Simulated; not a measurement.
## Sensitivity of the G0W0 gap of AlGaAs2 (zincblende [001] superlattice) (P-4m2)

A base run on AlGaAs2 (zincblende [001] superlattice) (P-4m2), then changed inputs.

Method: G0W0 on PBEsol, plane waves, PAW.

The structure was built from a prototype and need not be the compound's stable phase.

### Step 1. The structure

Symmetry: P-4m2, No. 115, tetragonal system. The conventional cell has a = 4.012 Å, b = 4.012 Å, c = 11.308 Å, α = 90.00°, β = 90.00°, γ = 90.00°. Nearest to Ga lie 4 As at 2.45 Å. Nearest to As lie 4 Ga at 2.45 Å. Nearest to As lie 2 Al at 2.45 Å and 2 Ga at 2.45 Å. Al has 4 As at 2.45 to 2.46 Å nearest. Nearest to As lie 4 Al at 2.46 Å. It derives from GaAs. Farther neighbours are not listed.

The structure was relaxed with PBEsol. The runs that relaxed it are not among those shown. The default PAW set here is soft_2. Its files were made with PBE.

### Step 2. The base run: 4×4×2 mesh, 543 empty bands, screening to 120 eV

Now the one-shot GW correction: screening in the RPA, then the self-energy of the levels asked for.

File input.yaml:

```yaml
crystal:
  lattice:
    - [4.0120320543, 0.0, 0.0]
    - [0.0, 4.0121092256, 0.0]
    - [0.0, 0.0, 11.3078709731]
  atoms:
    - { symbol: Ga, position: [0.0, 0.0, 0.0626570106] }
    - { symbol: As, position: [0.5, 0.0, 0.1872739723] }
    - { symbol: Ga, position: [0.5, 0.5, 0.3118804837] }
    - { symbol: As, position: [0.0, 0.5, 0.4369493004] }
    - { symbol: Al, position: [0.0, 0.0, 0.5619231125] }
    - { symbol: As, position: [0.5, 0.0, 0.6872612803] }
    - { symbol: Al, position: [0.5, 0.5, 0.8125963987] }
    - { symbol: As, position: [0.0, 0.5, 0.9375759023] }
kpoints:
  mp_grid: { grid: [4, 4, 2] }
hamiltonian:
  xc: pbesol
scf:
  occupations: { method: fixed }
gw:
  n_empty_bands: 543
  ecut_chi: 120.0
  qp_bands: [v2, c2]
  qp_kpoints: band_edges
  screening: { model: contour_deformation }
```

The run is started by

```bash
$ dft run input.yaml --threads 3 --pin off --max-ram 92160MiB --backend cuda --events-out ev --progress --plain --runs-dir out --devices 1 --max-vram 13GiB  # rebuilt from the run's record
```

Numbers of over 12 decimals in the logs are rounded to 6 here.

Output:

```text
Warning: 4 symmetry operations that the atoms keep within the bar at which the run's group was sought (crystal.symmetry.tolerance 1.0e-5, or twice it) were not taken beside the 4 unitary ones that the detection took (of a slab, those that keep its plane). If the more symmetric cell is meant, write the vectors of crystal.lattice to more decimals, or, with the positions in fractional coordinates, give it by lengths and [...]
GPUs: using 1 of 1 available (devices: 1).
Engine: dft, x86_64-unknown-linux-gnu
Pseudopotentials: kind: paw
Pseudopotential: Ga, paw, valence charge 13, recommended cutoff 420 eV (normal), Ga.paw
Pseudopotential: As, paw, valence charge 15, recommended cutoff 420 eV (normal), As.paw
Pseudopotential: Al, paw, valence charge 3, recommended cutoff 420 eV (normal), Al.paw
Functional definition: PBEsol
  exchange = pbesol_x
  correlation = pbesol_c
device memory: the entry about to start is reckoned to put 2.7 GiB on a device that reports 52.8 GiB free (of which the cap on the GPU budget leaves the run 13.0 GiB)
GPU FFT provider: cuFFT
GPU libraries: cuBLAS 13.8.2, cuFFT 12.4.0, cuSOLVER 12.3.4
Crystal: 8 atoms, lattice volume = 182.020 Å³
Basis set: ecut = 420 eV, 3549 PW (Γ)
Bands: 56, of which v1, the nominal top of the filled ones, is band 46 counted from 1 (45 counted from 0)
Symmetry: 4 space group operations
Space group: Pmm2 (ITA 25), of the structure as read, at distance tolerance 5.7e-5 Å
k-points: 18 of 32
Non-local potential: Ga, projectors of the file, l = 0: 2, l = 1: 2, l = 2: 3, l = 3: 1
Non-local potential: As, projectors of the file, l = 0: 2, l = 1: 2, l = 2: 3, l = 3: 1
Non-local potential: Al, projectors of the file, l = 0: 2, l = 1: 2, l = 2: 1
PAW form: soft (Blöchl's): semilocal exchange-correlation on the pseudo side does not see the compensation charge
PAW frozen core: Ga, regenerated for the run's functional, and the local potential with it (the file was generated under x = pbe(κ = 0.804, μ = 0.219515), c = pbe(β = 0.066725))
PAW frozen core: As, regenerated for the run's functional, and the local potential with it (the file was generated under x = pbe(κ = 0.804, μ = 0.219515), c = pbe(β = 0.066725))
PAW frozen core: Al, regenerated for the run's functional, and the local potential with it (the file was generated under x = pbe(κ = 0.804, μ = 0.219515), c = pbe(β = 0.066725))
PAW one-centre angular grid: Ga, 590 points (default); XC on 64 Gauss nodes
PAW one-centre angular grid: As, 590 points (default); XC on 64 Gauss nodes
PAW one-centre angular grid: Al, 110 points (default); XC on 64 Gauss nodes
Initial density: superposition of atomic densities (neutral atoms: chi_scale 0, normalization atom), corrected by the library's trained network
[...]
E_kinetic    = 692.319953
  E_local      = -13456.614703  (includes V_loc(G=0)·N_el)
  E_nonlocal   = -1799.330105
  E_hartree    = 6888.932720
  E_xc         = -530.145346
  E_vxc        = -491.187203  (∫ρ·V_xc dr)
  E_paw        = -11982.881585  (= ΣΔE_a)
  E_vpaw       = 90.567805  (= ΣTr[D̂ρ^β])
  E_aug_tail   = -0.000252  (compensation charges beyond the density's cutoff)
  E_ewald      = -7608.289572
  E_core_change = 5.629948  (= ΣΔE_core)
  E_smearing   = -0.000000  (= −TS)
  E_closure    = 0.000000  (closes the sum)
  Σ components = -27790.378942   (vs F -27790.378942, Δ=0.00e0)
--- Band table (eV; the first three rows and the last of 18) ---
  k-point 0: bands = [... 42 lower, 5.5896, 7.1124, 7.1147, 7.1148, 8.1768, 8.4337, 8.9031, 9.3825, ... 6 higher]
  k-point 1: bands = [... 42 lower, 6.4010, 6.4011, 6.6524, 6.6526, 8.4841, 8.8035, 9.3214, 9.3779, ... 6 higher]
  k-point 2: bands = [... 42 lower, 5.8138, 5.8340, 5.9282, 6.8913, 9.0629, 9.4619, 9.6850, 10.1190, ... 6 higher]
  k-point 17: bands = [... 42 lower, 4.2695, 4.3023, 4.3237, 4.3442, 9.2715, 9.5024, 9.5983, 9.8294, ... 6 higher]
--- G₀W₀: contour deformation, 7 samples at zero and on the imaginary axis and 1 off it, 32 q-points, 543 empty bands' worth ---
  eigenvalues of the whole cell's RPA ε∞ on this k-mesh (on a slab, of 1 + 4πα/V) = 17.2266, 19.8511, 19.8521; static W/v taken at q = 0 is 0.051668
  gw.qp_kpoints: band_edges: 12 of 18 stored k-points solved, in 1 pass; an edge of the gap read off the rows below is read off those points alone
    valence top: of the k-points left out ik 5 came nearest to being solved in a further pass, in band 46 (counted from 1, as in the quasiparticle table): it holds the edge there only if its correction is more favourable than any solved in that band by at least 0.975 eV; those differ by 0.074 eV
    conduction bottom: of the k-points left out ik 13 came nearest to being solved in a further pass, in band 47 (counted from 1, as in the quasiparticle table): it holds the edge there only if its correction is more favourable than any solved in that band by at least 0.846 eV; those differ by 0.331 eV
    ik  band        ε_KS         Σx   Σc(E_QP)       V_xc       Z   E_QP_lin       E_QP  E_QP is
     0    45      7.1147   -16.4142     1.2042   -14.7239  0.7610     6.6228     6.6287  root
     0    46      7.1148   -16.4144     1.2043   -14.7240  0.7610     6.6230     6.6288  root
     0    47      8.1768   -10.4644    -3.7945   -14.6546  0.7738     8.5758     8.5724  root
     0    48      8.4337    -6.2106    -3.8074   -10.1126  0.7783     8.5285     8.5283  root
     1    45      6.6524   -16.1461     1.3107   -14.3518  0.7573     6.1628     6.1688  root
     1    46      6.6526   -16.1462     1.3107   -14.3519  0.7573     6.1630     6.1690  root
     1    47      8.4841    -6.2982    -3.8084   -10.2152  0.7755     8.5929     8.5926  root
     1    48      8.8035    -6.8147    -3.8163   -10.7253  0.7777     8.8979     8.8977  root
[...]
16    45      4.6971   -15.4246     1.9898   -12.8775  0.7349     4.1290     4.1399  root
    16    46      4.6971   -15.4246     1.9898   -12.8775  0.7349     4.1290     4.1399  root
    16    47      8.4211    -6.0593    -3.6978    -9.8222  0.7806     8.4864     8.4863  root
    16    48      8.4562    -6.1291    -3.7012    -9.8941  0.7809     8.5201     8.5200  root
[key lines of the parts left out:]
SCF converged after 7 iterations
Free energy (F): -27790.378942 eV
Fermi energy:    7.114847 eV
```

Elapsed: 60 s, on 1 × NVIDIA H100 80GB HBM3 (shared by 6 runs) with 3 threads of AMD EPYC 7R13 (Zen 3), shared host; peak memory 2.6 GiB; 1.7 min of CPU time.

This step gave:

| Item | Value |
| --- | --- |
| bands summed | 589 |
| RPA ε∞ on this mesh (eigenvalues) | 17.23, 19.85, 19.85 |
| plane waves in the screening matrix | 529 |
| q-points in the mesh | 32 |
| G0W0 gap on the mesh | 1.857 eV |
| k of the valence top | 0, 0, 0 |
| k of the conduction bottom | -0.5, -0.5, 0 |
| starting gap on the mesh | 1.062 eV |
| Z at the valence top | 0.7610 |
| Z at the conduction bottom | 0.7806 |
| least direct G0W0 gap on the computed points | 1.899 eV |

The gap on the mesh goes from 1.06 eV to 1.86 eV, a correction of +0.80 eV, though a band edge has moved to another state.

### Step 3. Variant: wavefunction cutoff

Changes to input.yaml since step 2:

```diff
@@ -21,4 +21,4 @@
 gw:
-  n_empty_bands: 543
-  ecut_chi: 120.0
+  n_empty_bands: 413
+  ecut_chi: 100
   qp_bands: [v2, c2]
@@ -26 +26,3 @@
   screening: { model: contour_deformation }
+basis:
+  ecutwfc: 350
```

Output:

```text
[...]
Warning: basis.ecutwfc = 350 eV is below the records' recommended 420 eV, and the density's cutoff is lower with it unless basis.ecutrho_ratio is high enough to keep the records' density cutoff: compare with a run at a higher cutoff
GPUs: using 1 of 1 available (devices: 1).
[...]
GPU FFT provider: cuFFT
GPU libraries: cuBLAS 13.8.2, cuFFT 12.4.0, cuSOLVER 12.3.4
Crystal: 8 atoms, lattice volume = 182.020 Å³
Basis set: ecut = 350 eV, 2699 PW (Γ)
Bands: 56, of which v1, the nominal top of the filled ones, is band 46 counted from 1 (45 counted from 0)
[... 1 set-up line as in the run before ...]
[...]
k-points: 18 of 32
[...]
GPU buffer pool allocated for 45000 grid points (all kernels)
[...]
SCF iter   1: F=—  HF=-27790.339083 eV  |F-HF|=—  |Δ(HF+E_count)|=         —  Δρ=2.43e-3  dr2=1.88e-2  ethr=1.77e-3  ⟨swp⟩=4.7  Hψ=3219  notcnv=0  defer=113
[...]
SCF iter   7: F=-27790.330339 eV  HF=-27790.330339 eV  |F-HF|=3.28e-8  |Δ(HF+E_count)|=   1.03e-6  Δρ=6.04e-6  dr2=9.80e-8  ethr=1.09e-10  ⟨swp⟩=7.8  Hψ=4318  notcnv=0
SCF 1 converged in 7 iterations: F = -27790.330339 eV  dr2 = 9.80e-8
[...]
NSCF: frozen V_eff on 18 k-points
[...]
G₀W₀ screening: q 1/18
[... further progress lines ...]
SCF converged after 7 iterations
Free energy (F): -27790.330339 eV
[...]
Internal energy: -27790.330339 eV  (E = F + TS)
E sigma→0 (E₀):  -27790.330339 eV
Fermi energy:    7.117036 eV
[...]
--- Band table (eV; the first three rows and the last of 18) ---
  k-point 0: bands = [... 42 lower, 5.5910, 7.1143, 7.1169, 7.1170, 8.1761, 8.4343, 8.9043, 9.3841, ... 6 higher]
  k-point 1: bands = [... 42 lower, 6.4020, 6.4021, 6.6542, 6.6543, 8.4852, 8.8047, 9.3218, 9.3791, ... 6 higher]
  k-point 2: bands = [... 42 lower, 5.8153, 5.8354, 5.9296, 6.8930, 9.0640, 9.4628, 9.6857, 10.1199, ... 6 higher]
  k-point 17: bands = [... 42 lower, 4.2700, 4.3032, 4.3246, 4.3457, 9.2717, 9.5033, 9.5994, 9.8318, ... 6 higher]
[...]
0    45      7.1169   -16.4102     1.2753   -14.7196  0.7611     6.6975     6.7016  root
     0    46      7.1170   -16.4103     1.2753   -14.7197  0.7611     6.6977     6.7018  root
     0    47      8.1761   -10.4675    -3.7094   -14.6574  0.7738     8.6620     8.6566  root
     0    48      8.4343    -6.2043    -3.7757   -10.1059  0.7782     8.5606     8.5602  root
     1    45      6.6542   -16.1413     1.3746   -14.3469  0.7574     6.2300     6.2344  root
     1    46      6.6543   -16.1414     1.3746   -14.3470  0.7574     6.2302     6.2346  root
     1    47      8.4852    -6.2918    -3.7760   -10.2085  0.7754     8.6262     8.6258  root
     1    48      8.8047    -6.8081    -3.7817   -10.7177  0.7776     8.9329     8.9326  root
[...]
16    45      4.6981   -15.4239     2.0447   -12.8771  0.7348     4.1874     4.1960  root
    16    46      4.6981   -15.4239     2.0447   -12.8771  0.7348     4.1874     4.1960  root
    16    47      8.4216    -6.0552    -3.6671    -9.8177  0.7805     8.5171     8.5169  root
    16    48      8.4568    -6.1248    -3.6711    -9.8894  0.7808     8.5504     8.5502  root
```

It took 35 s on 1 × NVIDIA H100 80GB HBM3 (shared by 6 runs) with 3 threads; peak memory 2 GiB.

The G0W0 gap on the mesh is 1.815 eV.

Against the base:

```csv
setting,base,variant
empty bands,543,413
screening cutoff (eV),120.0,100
typed cutoff,-,350
```

```csv
quantity,variant,base
starting gap on the mesh,1.059,1.062
G0W0 gap on the mesh,1.815,1.857
least direct G0W0 gap on the computed points,1.858,1.899
Z at the valence top,0.761,0.761
Z at the conduction bottom,0.780,0.781
```

### Step 4. Outcome

| Property | Result |
| --- | --- |
| base | 1.86 eV, 60 s |
| wavefunction cutoff | 1.82 eV, 35 s |

What this shows: Wavefunction cutoff: the gap moves by −0.04 eV (the plane-wave cutoff goes from 420 to 350 eV). The variant differs from the base in empty bands, screening cutoff and typed cutoff together, so the change can't be laid to one of them. All runs here use a coarse mesh and modest cutoffs; they test settings and are not final values. The 4×4×2 mesh is coarse for this cell (its supercell is 16 Å along the shortest edge). The RPA ε∞ on it, from the PBEsol start, is 17.23 and 19.85; such meshes misread the long-range screening, most where the gap is narrow. The many-body steps are scalar-relativistic: spin-orbit coupling is not in them.

[Paths, hosts, dates, memory and timing lines, banners, echoed tables and standing remarks are left out of the program output.]

[Logs are printed without paths, hosts, clocks, repeated set-up lines and the standing remarks that a program may print on its own settings, such as how far it seeks lower states.]

[Runs of the session that timed out or met a known fault of the program may be left out.]

[Cells called generated may have been cut or substituted from an entry of the Crystallography Open Database or the Materials Project.]

[Hosts, paths, dates, database ids (printed as entryN), source tags and the programs' standing remarks are cut or masked in the printed files.]
